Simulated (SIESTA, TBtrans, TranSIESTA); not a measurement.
# Transport through Pt chain with one bond drawn out by 2.0 Å

Wanted: T(E) and the current-voltage curve of Pt chain with one bond drawn out by 2.0 Å. The current runs along the third cell vector; the first and last atoms are layers of the leads.

Main program and level: SIESTA 5.4.2, TranSIESTA 5.4.2 and TBtrans 5.4.2; LDA, numerical atomic orbitals (DZP), PseudoDojo norm-conserving files converted to PSML; Green functions with half-infinite leads, in the first sound run; inputs show where later runs differ.

Most raw output is cut from this account.

## 1. Set-up

The cell holds 12 atoms: 12 Pt. Its edges and angles: a = 9.000 Å, b = 9.000 Å, c = 30.800 Å, α = 90.0°, β = 90.0°, γ = 90.0°. Regions: left electrode layer, 4 atoms (4 Pt); scattering region, 4 atoms (4 Pt); right electrode layer, 4 atoms (4 Pt). Vacuum lies along a and b. The structure's axis is c.

Coordinates:

```xyz
12
Lattice="9.0000 0.0000 0.0000 0.0000 9.0000 0.0000 0.0000 0.0000 30.8000" Properties=species:S:1:pos:R:3
Pt    4.5000    4.5000    1.2000
Pt    4.5000    4.5000    3.6000
Pt    4.5000    4.5000    6.0000
Pt    4.5000    4.5000    8.4000
Pt    4.5000    4.5000   10.8000
Pt    4.5000    4.5000   13.2000
Pt    4.5000    4.5000   17.6000
Pt    4.5000    4.5000   20.0000
Pt    4.5000    4.5000   22.4000
Pt    4.5000    4.5000   24.8000
Pt    4.5000    4.5000   27.2000
Pt    4.5000    4.5000   29.6000
```

## 2. One principal layer of the lead

The half-infinite leads enter through self-energies, which come from the Hamiltonian of one bulk principal layer. This run also gives the lead's Fermi level, to which the junction is matched.

File ELEC.fdf:

```
SystemLabel ELEC
NumberOfAtoms 4
NumberOfSpecies 1
%block ChemicalSpeciesLabel
  1 78 Pt
%endblock ChemicalSpeciesLabel
LatticeConstant 1.0 Ang
%block LatticeVectors
  9.000000 0.000000 0.000000
  0.000000 9.000000 0.000000
  0.000000 0.000000 9.600000
%endblock LatticeVectors
AtomicCoordinatesFormat Ang
%block AtomicCoordinatesAndAtomicSpecies
  4.500000 4.500000 1.200000 1
  4.500000 4.500000 3.600000 1
  4.500000 4.500000 6.000000 1
  4.500000 4.500000 8.400000 1
%endblock AtomicCoordinatesAndAtomicSpecies
XC.Functional LDA
XC.Authors PW92
PAO.BasisSize DZP
PAO.EnergyShift 0.01 Ry
PAO.SplitNorm 0.15
Mesh.Cutoff 300 Ry
ElectronicTemperature 300 K
Spin non-polarized
MaxSCFIterations 200
SCF.MustConverge true
SCF.DM.Tolerance 0.0001
SCF.H.Tolerance 0.001 eV
SCF.Mixer.Method Pulay
SCF.Mixer.Weight 0.1
SCF.Mixer.History 10
WriteMullikenPop 1
%block kgrid.MonkhorstPack
  1 0 0 0.0
  0 1 0 0.0
  0 0 32 0.0
%endblock kgrid.MonkhorstPack
Diag.ParallelOverK true
TS.HS.Save true
TS.DE.Save true
```

Run with:

```
> OMP_NUM_THREADS=1 mpirun -n 4 siesta ELEC.fdf > main.lead.out
```

Elapsed: 2.5 s, on 4 MPI ranks of Arm Neoverse V2, shared host; peak memory 0.68 GiB.

This step gave:

```
free energy                                    : -14202.2611 eV
Fermi energy                                   : -5.456 eV
orbitals                                       : 76
largest coupling past the next principal layer : 0 eV
```

SIESTA lists orbital radii in bohr. The longest on the lead's atoms, 6.32 bohr, is 3.34 Å, so two such orbitals overlap up to 6.69 Å; the nearest atoms of layers two apart are 12.00 Å apart. The projectors of the pseudopotentials let the Hamiltonian reach a little farther than the overlap.

The open system couples each principal layer to its neighbours alone. The stored Hamiltonian has no element past the next layer.

## 3. Self-consistent junction, 0 V

This step: LDA, numerical atomic orbitals (DZP), PseudoDojo norm-conserving files converted to PSML; open system by non-equilibrium Green functions (TranSIESTA 5.4.2).

The scattering region is made self-consistent with the leads attached; the density comes from a contour in the complex plane, and the charge is free to flow in or out.

File DEV.fdf:

```
SystemLabel DEV
NumberOfAtoms 12
NumberOfSpecies 1
%block ChemicalSpeciesLabel
  1 78 Pt
%endblock ChemicalSpeciesLabel
LatticeConstant 1.0 Ang
%block LatticeVectors
  9.000000 0.000000 0.000000
  0.000000 9.000000 0.000000
  0.000000 0.000000 30.800000
%endblock LatticeVectors
AtomicCoordinatesFormat Ang
%block AtomicCoordinatesAndAtomicSpecies
  4.500000 4.500000 1.200000 1
  4.500000 4.500000 3.600000 1
  4.500000 4.500000 6.000000 1
  4.500000 4.500000 8.400000 1
  4.500000 4.500000 10.800000 1
  4.500000 4.500000 13.200000 1
  4.500000 4.500000 17.600000 1
  4.500000 4.500000 20.000000 1
  4.500000 4.500000 22.400000 1
  4.500000 4.500000 24.800000 1
  4.500000 4.500000 27.200000 1
  4.500000 4.500000 29.600000 1
%endblock AtomicCoordinatesAndAtomicSpecies
XC.Functional LDA
XC.Authors PW92
PAO.BasisSize DZP
PAO.EnergyShift 0.01 Ry
PAO.SplitNorm 0.15
Mesh.Cutoff 300 Ry
ElectronicTemperature 300 K
Spin non-polarized
MaxSCFIterations 200
SCF.MustConverge true
SCF.DM.Tolerance 0.002
SCF.H.Tolerance 0.03 eV
TS.SCF.DM.Tolerance 0.0001
TS.SCF.H.Tolerance 2.205e-04 Ry
SCF.Mixer.Method Pulay
SCF.Mixer.Weight 0.1
SCF.Mixer.History 10
WriteMullikenPop 1
%block kgrid.MonkhorstPack
  1 0 0 0.0
  0 1 0 0.0
  0 0 5 0.0
%endblock kgrid.MonkhorstPack
%block TS.Elecs
  Left
  Right
%endblock TS.Elecs
%block TS.Elec.Left
  HS ELEC.TSHS
  DM-init bulk
  chemical-potential Left
  semi-inf-direction -A3
  electrode-position 1
  bulk true
  Eta 0.0001 eV
  Out-of-core true
  tbt.Out-of-core false
%endblock TS.Elec.Left
%block TS.Elec.Right
  HS ELEC.TSHS
  DM-init bulk
  chemical-potential Right
  semi-inf-direction +A3
  electrode-position end -1
  bulk true
  Eta 0.0001 eV
  Out-of-core true
  tbt.Out-of-core false
%endblock TS.Elec.Right
%block TS.ChemPots
  Left
  Right
%endblock TS.ChemPots
%block TS.ChemPot.Left
  mu V/2
  contour.eq
    begin
      C-Left
      T-Left
    end
%endblock TS.ChemPot.Left
%block TS.Contour.C-Left
  part circle
  from -120.0 eV + V/2 to -10 kT + V/2
  points 40
  method g-legendre
%endblock TS.Contour.C-Left
%block TS.Contour.T-Left
  part tail
  from prev to inf
  points 10
  method g-fermi
%endblock TS.Contour.T-Left
%block TS.ChemPot.Right
  mu -V/2
  contour.eq
    begin
      C-Right
      T-Right
    end
%endblock TS.ChemPot.Right
%block TS.Contour.C-Right
  part circle
  from -120.0 eV - V/2 to -10 kT - V/2
  points 40
  method g-legendre
%endblock TS.Contour.C-Right
%block TS.Contour.T-Right
  part tail
  from prev to inf
  points 10
  method g-fermi
%endblock TS.Contour.T-Right
TS.Elecs.Neglect.Principal true
TS.Contours.Eq.Pole 2.5 eV
%block TS.Contours.nEq
  neq
%endblock TS.Contours.nEq
%block TS.Contour.nEq.neq
  part line
  from -|V|/2 - 5 kT to |V|/2 + 5 kT
  delta 0.02 eV
  method mid-rule
%endblock TS.Contour.nEq.neq
SaveElectrostaticPotential true
DM.UseSaveDM true
SolutionMethod transiesta
TS.Voltage 0 eV
TS.SCF.dQ.Converge false
TS.Contours.nEq.Eta 0.005 eV
```

Run with:

```
> OMP_NUM_THREADS=1 mpirun -n 4 siesta DEV.fdf > main.scf0.out
```

Run time: 13 s. Hardware: 4 MPI ranks; peak memory 1.1 GiB.

Numbers from this step:

```yaml
orbitals: 228
excess_charge_of_the_open_region: -0.0299 e
```

The open region is not held to a fixed charge; it ends 0.030 electron under neutrality, which is small. The largest force on an atom between the electrode layers and over 3 Å from them is 1.8 eV/Å, so this geometry lies well off its minimum at this level.

## 4. T(E) at 0 V

This step: LDA, numerical atomic orbitals (DZP), PseudoDojo norm-conserving files converted to PSML; open system by non-equilibrium Green functions (TBtrans 5.4.2).

T(E) comes from the Green function of the saved Hamiltonian with both leads attached, energy by energy.

File TBT.fdf:

```
TS.Voltage 0 eV
%block TBT.k
  1 0 0 0.0
  0 1 0 0.0
  0 0 1 0.0
%endblock TBT.k
%block TBT.Contour.line
  from -2.0125 eV to 2.0125 eV
  delta 0.025 eV
  method mid-rule
%endblock TBT.Contour.line
TBT.T.Bulk true
TBT.DOS.Gf true
TBT.T.Eig 3
TBT.Elecs.Eta 0.0001 eV
TBT.DOS.A true
TBT.Current.Orb true
%include DEV.fdf
```

Run with:

```
> OMP_NUM_THREADS=1 mpirun -n 4 tbtrans TBT.fdf > main.tbt0.out
```

Elapsed: 2.5 s, on 4 MPI ranks; peak memory 0.18 GiB.

Numbers from this step:

* transmission at the Fermi level: 0.1828
* open channels of the lead: 3.998
* conductance: 0.1827 G₀
* thermopower: -4.687 μV/K

One spin. Table of transmission by energy, zero at the Fermi level:

```tsv
energy (eV)	transmission
-2.000	0.0209
-1.900	0.0228
-1.800	0.0251
-1.700	0.0285
-1.600	0.0507
-1.500	0.0641
-1.400	0.0699
-1.300	0.0746
-1.200	0.0795
-1.100	0.0846
-1.000	0.0902
-0.900	0.0963
-0.800	0.103
-0.700	0.110
-0.600	0.118
-0.500	0.127
-0.400	0.137
-0.300	0.147
-0.200	0.159
-0.100	0.171
0.000	0.183
0.100	0.194
0.200	0.203
0.300	0.209
0.400	0.214
0.500	0.219
0.600	0.224
0.700	0.228
0.800	0.232
0.900	0.238
1.000	0.244
1.100	0.250
1.200	0.257
1.300	0.264
1.400	0.272
1.500	0.281
1.600	0.290
1.700	0.299
1.800	0.310
1.900	0.321
2.000	0.333
```

Mulliken DOS an atom, one spin over height of the atomic layer and energy from the Fermi level.

Ten even steps from '_' (0.07 states/eV) to '@' (5.11 states/eV), each cell a mean:
```
________
________
________
________
________
________
________
________
........
::::::::
::::::::
..----..
..++++..
..----..
--------
++::::++
@@::::@@
........
........
........
__....__
________
```
Columns: height of the atomic layer (Å) from 10.8 to 20 (not evenly spaced); rows upwards: energy from the Fermi level (eV) from -2 to 2.

One spin. The open channels of the lead by energy, zero at the Fermi level:

```tsv
energy (eV)	open channels of the lead
-2.000	3.00
-1.900	3.00
-1.800	3.00
-1.700	3.00
-1.600	4.00
-1.500	4.00
-1.400	4.00
-1.300	4.00
-1.200	4.00
-1.100	4.00
-1.000	5.99
-0.900	5.99
-0.800	5.99
-0.700	5.99
-0.600	5.99
-0.500	5.99
-0.400	5.99
-0.300	5.99
-0.200	5.99
-0.100	4.00
0.000	4.00
0.100	4.00
0.200	4.00
0.300	4.00
0.400	3.00
0.500	3.00
0.600	3.00
0.700	3.00
0.800	1.000
0.900	1.000
1.000	1.000
1.100	1.000
1.200	1.000
1.300	1.000
1.400	1.000
1.500	1.000
1.600	1.000
1.700	1.000
1.800	1.000
1.900	1.000
2.000	1.000
```

The density of states, device has structure finer than the step of the table below, so its rows give means over 0.2 eV, whole bins alone (the curve runs from -2 to 2 eV). Peaks (eV: height): -1.07: 17.9, -0.17: 8.87, -0.12: 9.49.

One spin; device region. Density of states, device against energy, zero at the Fermi level; means over each step:

```tsv
energy (eV)	density of states, device (states/eV)
-1.8	1.46
-1.6	2.39
-1.4	3.51
-1.2	3.39
-1.0	12.6
-0.8	8.34
-0.6	6.54
-0.4	6.10
-0.2	7.45
0.0	5.42
0.2	5.58
0.4	3.14
0.6	2.20
0.8	0.566
1.0	0.384
1.2	0.369
1.4	0.358
1.6	0.350
1.8	0.344
```

The eigenchannel transmission by energy, zero at the Fermi level:

```tsv
energy (eV)	channel 1	channel 2	channel 3
-2.000	0.0209	3.8e-6	3.8e-6
-1.900	0.0228	7.8e-6	7.8e-6
-1.800	0.0251	1.4e-5	1.4e-5
-1.700	0.0284	2.3e-5	2.3e-5
-1.600	0.0506	5.2e-5	3.7e-5
-1.500	0.0638	1.5e-4	5.5e-5
-1.400	0.0695	1.8e-4	7.9e-5
-1.300	0.0742	2.1e-4	1.1e-4
-1.200	0.0789	2.5e-4	1.5e-4
-1.100	0.0839	3.0e-4	2.1e-4
-1.000	0.0893	3.7e-4	2.8e-4
-0.900	0.0951	4.8e-4	3.7e-4
-0.800	0.101	6.2e-4	4.7e-4
-0.700	0.108	8.2e-4	6.0e-4
-0.600	0.116	0.00111	7.5e-4
-0.500	0.124	0.00150	9.2e-4
-0.400	0.132	0.00205	0.00112
-0.300	0.142	0.00278	0.00133
-0.200	0.152	0.00369	0.00155
-0.100	0.162	0.00469	0.00176
0.000	0.173	0.00550	0.00196
0.100	0.184	0.00563	0.00212
0.200	0.194	0.00446	0.00221
0.300	0.203	0.00222	0.00222
0.400	0.210	0.00209	0.00209
0.500	0.216	0.00179	0.00179
0.600	0.221	0.00127	0.00127
0.700	0.227	4.7e-4	4.7e-4
0.800	0.232	7.3e-11	7.3e-11
0.900	0.238	7.8e-12	7.8e-12
1.000	0.244	2.2e-12	2.2e-12
1.100	0.250	9.2e-13	9.2e-13
1.200	0.257	4.6e-13	4.6e-13
1.300	0.264	2.7e-13	2.7e-13
1.400	0.272	1.7e-13	1.7e-13
1.500	0.281	1.2e-13	1.2e-13
1.600	0.290	8.5e-14	8.5e-14
1.700	0.299	6.6e-14	6.6e-14
1.800	0.310	5.4e-14	5.4e-14
1.900	0.321	4.6e-14	4.6e-14
2.000	0.333	4.2e-14	4.1e-14
```

The conductance is 0.183 G0. The largest eigenchannels at the Fermi level pass 0.17, 0.0055 and 0.0020. The thermopower is negative, since T(E) rises through the Fermi level. By hand: With G0 = 2e²/h = 77.48 µS, G = 0.183 × 77.48 µS = 14.2 µS, a resistance of 70.6 kΩ. Mott's formula S = −(π²k²T/3e) d ln T/dE has the factor 7.33 µV/K × eV at 300 K; T(−0.05 eV) = 0.1768 and T(+0.05 eV) = 0.1886 give a slope of 0.647 per eV and S ≈ -4.74 µV/K, against -4.69 from the full integral.

## 5. Self-consistent junction under bias, case first run, bias 0.1 V

This step: LDA, numerical atomic orbitals (DZP), PseudoDojo norm-conserving files converted to PSML; open system by non-equilibrium Green functions (TranSIESTA 5.4.2).

The lower lead's level is set to +0.05 eV and the upper one's to -0.05 eV. The run starts from the density of the voltage before, since a large jump in bias often fails to converge.

DEV.fdf: that of step 3 with these lines changed.

```diff
@@ -35,3 +35,3 @@
 Spin non-polarized
-MaxSCFIterations 200
+MaxSCFIterations 120
 SCF.MustConverge true
@@ -40,6 +40,6 @@
 TS.SCF.DM.Tolerance 0.0001
-TS.SCF.H.Tolerance 2.205e-04 Ry
+TS.SCF.H.Tolerance 3.675e-04 Ry
 SCF.Mixer.Method Pulay
 SCF.Mixer.Weight 0.1
-SCF.Mixer.History 10
+SCF.Mixer.History 4
 WriteMullikenPop 1
@@ -134,3 +134,3 @@
 SolutionMethod transiesta
-TS.Voltage 0 eV
+TS.Voltage 0.1 eV
 TS.SCF.dQ.Converge false
```

Run with:

```
> OMP_NUM_THREADS=1 mpirun -n 4 siesta DEV.fdf > main.scf0.1.out
```

Run time: 8.1 s. Hardware: 4 MPI ranks; peak memory 0.93 GiB.

Numbers from this step:

```
excess charge of the open region : -0.0298 e
```

Electrostatic, mean over the points within 1.5 Å of the atoms' projections. Table of potential energy less that at 0 V, bias 0.1 V by z:

```tsv
z (Å)	potential energy less that at 0 V, bias 0.1 V (eV)
0	0.0500
1	0.0492
2	0.0484
3	0.0476
4	0.0469
5	0.0463
6	0.0459
7	0.0461
8	0.0474
9	0.0494
10	0.0500
11	0.0449
12	0.0435
13	0.0523
14	0.0471
15	0.0166
16	-0.0208
17	-0.0481
18	-0.0505
19	-0.0432
20	-0.0456
21	-0.0498
22	-0.0494
23	-0.0472
24	-0.0461
25	-0.0461
26	-0.0466
27	-0.0472
28	-0.0480
29	-0.0488
30	-0.0496
```

The open region is not held to a fixed charge; it ends 0.030 electron under neutrality, which is small.

## 6. Transmission and current under bias, case first run, bias 0.1 V

This step: LDA, numerical atomic orbitals (DZP), PseudoDojo norm-conserving files converted to PSML; open system by non-equilibrium Green functions (TBtrans 5.4.2).

The transmission is formed anew from the Hamiltonian under bias, and the current is its integral weighted by the difference of the leads' Fermi functions.

TBT.fdf: that of step 4 with these lines changed.

```diff
@@ -1,2 +1,2 @@
-TS.Voltage 0 eV
+TS.Voltage 0.1 eV
 %block TBT.k
```

Run with:

```
> OMP_NUM_THREADS=1 mpirun -n 4 tbtrans TBT.fdf > main.tbt0.1.out
```

The job ended after 2.4 s (4 MPI ranks; peak memory 0.19 GiB).

This step gave:

```yaml
transmission_at_the_fermi_level: 0.1827
current: 1.41e-6 A, both spins
```

One spin; bias 0.1 V. The transmission by energy, zero at the mean Fermi level:

```tsv
energy (eV)	transmission
-2.000	0.0209
-1.800	0.0252
-1.600	0.0436
-1.400	0.0700
-1.200	0.0796
-1.000	0.0903
-0.800	0.103
-0.600	0.118
-0.400	0.137
-0.200	0.159
0.000	0.183
0.200	0.203
0.400	0.214
0.600	0.224
0.800	0.232
1.000	0.244
1.200	0.257
1.400	0.272
1.600	0.290
1.800	0.310
2.000	0.333
```

The current is 1.41 μA for both spins, so I/V is 0.183 G0. TBtrans prints one spin, half of that. By hand: Landauer's sum over the window from -0.05 to 0.05 eV: T at five even points is 0.177, 0.180, 0.183, 0.186, 0.188, Simpson's rule gives a mean of 0.183, and I ≈ 77.48 µS × 0.183 × 0.1 V = 1.42 μA, with sharp Fermi edges.

## 7. The open system under bias, case first run, bias 0.2 V

This step: LDA, numerical atomic orbitals (DZP), PseudoDojo norm-conserving files converted to PSML; open system by non-equilibrium Green functions (TranSIESTA 5.4.2).

The bias moves on to 0.2 V from the last converged density.

DEV.fdf: that of step 5 with these lines changed.

```diff
@@ -134,3 +134,3 @@
 SolutionMethod transiesta
-TS.Voltage 0.1 eV
+TS.Voltage 0.2 eV
 TS.SCF.dQ.Converge false
```

Run with:

```
> OMP_NUM_THREADS=1 mpirun -n 4 siesta DEV.fdf > main.scf0.2.out
```

The job ended after 7.8 s (4 MPI ranks; peak memory 1 GiB).

Electrostatic, mean over the points within 1.5 Å of the atoms' projections. The potential energy less that at 0 V, bias 0.2 V by z:

z (Å), potential energy less that at 0 V, bias 0.2 V (eV) and a bar from the least value:
```
        0      0.100 #############################
        1      0.098 #############################
        2      0.097 #############################
        3      0.095 #############################
        4      0.094 ############################
        5      0.092 ############################
        6      0.092 ############################
        7      0.092 ############################
        8      0.094 #############################
        9      0.098 #############################
       10      0.099 #############################
       11      0.089 ############################
       12      0.086 ###########################
       13      0.104 ##############################
       14      0.093 ############################
       15      0.031 ###################
       16     -0.043 #########
       17     -0.098 #
       18     -0.102 
       19     -0.087 ##
       20     -0.092 #
       21     -0.099 
       22     -0.099 
       23     -0.094 #
       24     -0.092 #
       25     -0.092 #
       26     -0.093 #
       27     -0.095 #
       28     -0.096 #
       29     -0.098 #
       30     -0.099
```

The open region is not held to a fixed charge; it ends 0.030 electron under neutrality, which is small.

## 8. Transmission and current under bias, case first run, bias 0.2 V

This step: LDA, numerical atomic orbitals (DZP), PseudoDojo norm-conserving files converted to PSML; open system by non-equilibrium Green functions (TBtrans 5.4.2).

TBT.fdf: that of step 6 with these lines changed.

```diff
@@ -1,2 +1,2 @@
-TS.Voltage 0.1 eV
+TS.Voltage 0.2 eV
 %block TBT.k
```

Run with:

```
> OMP_NUM_THREADS=1 mpirun -n 4 tbtrans TBT.fdf > main.tbt0.2.out
```

Elapsed: 2.4 s, on 4 MPI ranks; peak memory 0.19 GiB.

One spin; bias 0.2 V. Transmission against energy, zero at the mean Fermi level:

energy (eV), transmission and a bar:
```
   -2.000      0.021 
   -1.800      0.025 
   -1.600      0.043 ##
   -1.400      0.070 #####
   -1.200      0.080 ######
   -1.000      0.091 #######
   -0.800      0.103 ########
   -0.600      0.118 #########
   -0.400      0.137 ###########
   -0.200      0.159 #############
    0.000      0.182 ################
    0.200      0.201 #################
    0.400      0.214 ###################
    0.600      0.224 ###################
    0.800      0.232 ####################
    1.000      0.244 #####################
    1.200      0.257 #######################
    1.400      0.272 ########################
    1.600      0.290 ##########################
    1.800      0.310 ############################
    2.000      0.333 ##############################
```

The current is 2.82 μA for both spins, so I/V is 0.182 G0. TBtrans prints one spin, half of that.

## 9. Self-consistent junction under bias, case first run, bias 0.4 V

This step: LDA, numerical atomic orbitals (DZP), PseudoDojo norm-conserving files converted to PSML; open system by non-equilibrium Green functions (TranSIESTA 5.4.2).

The bias moves on to 0.4 V from the last converged density.

DEV.fdf: that of step 7 with these lines changed.

```diff
@@ -134,3 +134,3 @@
 SolutionMethod transiesta
-TS.Voltage 0.2 eV
+TS.Voltage 0.4 eV
 TS.SCF.dQ.Converge false
```

Run with:

```
> OMP_NUM_THREADS=1 mpirun -n 4 siesta DEV.fdf > main.scf0.4.out
```

The job ended after 9.5 s (4 MPI ranks; peak memory 0.95 GiB).

Electrostatic, mean over the points within 1.5 Å of the atoms' projections. Potential energy less that at 0 V, bias 0.4 V against z:

```tsv
z (Å)	potential energy less that at 0 V, bias 0.4 V (eV)
0	0.200
1	0.197
2	0.194
3	0.191
4	0.188
5	0.185
6	0.184
7	0.184
8	0.189
9	0.197
10	0.200
11	0.180
12	0.176
13	0.211
14	0.184
15	0.0610
16	-0.0882
17	-0.196
18	-0.203
19	-0.173
20	-0.183
21	-0.198
22	-0.197
23	-0.189
24	-0.185
25	-0.185
26	-0.187
27	-0.189
28	-0.192
29	-0.195
30	-0.199
```

The open region is not held to a fixed charge; it ends 0.030 electron under neutrality, which is small.

(Continued in part 2 of 2.)

[Logs are printed without paths, hosts, clocks, repeated set-up lines and the standing remarks that a program may print on its own settings, such as how far it seeks lower states.]

[Hosts, paths, dates, database ids (printed as entryN), source tags and the programs' standing remarks are cut or masked in the printed files.]
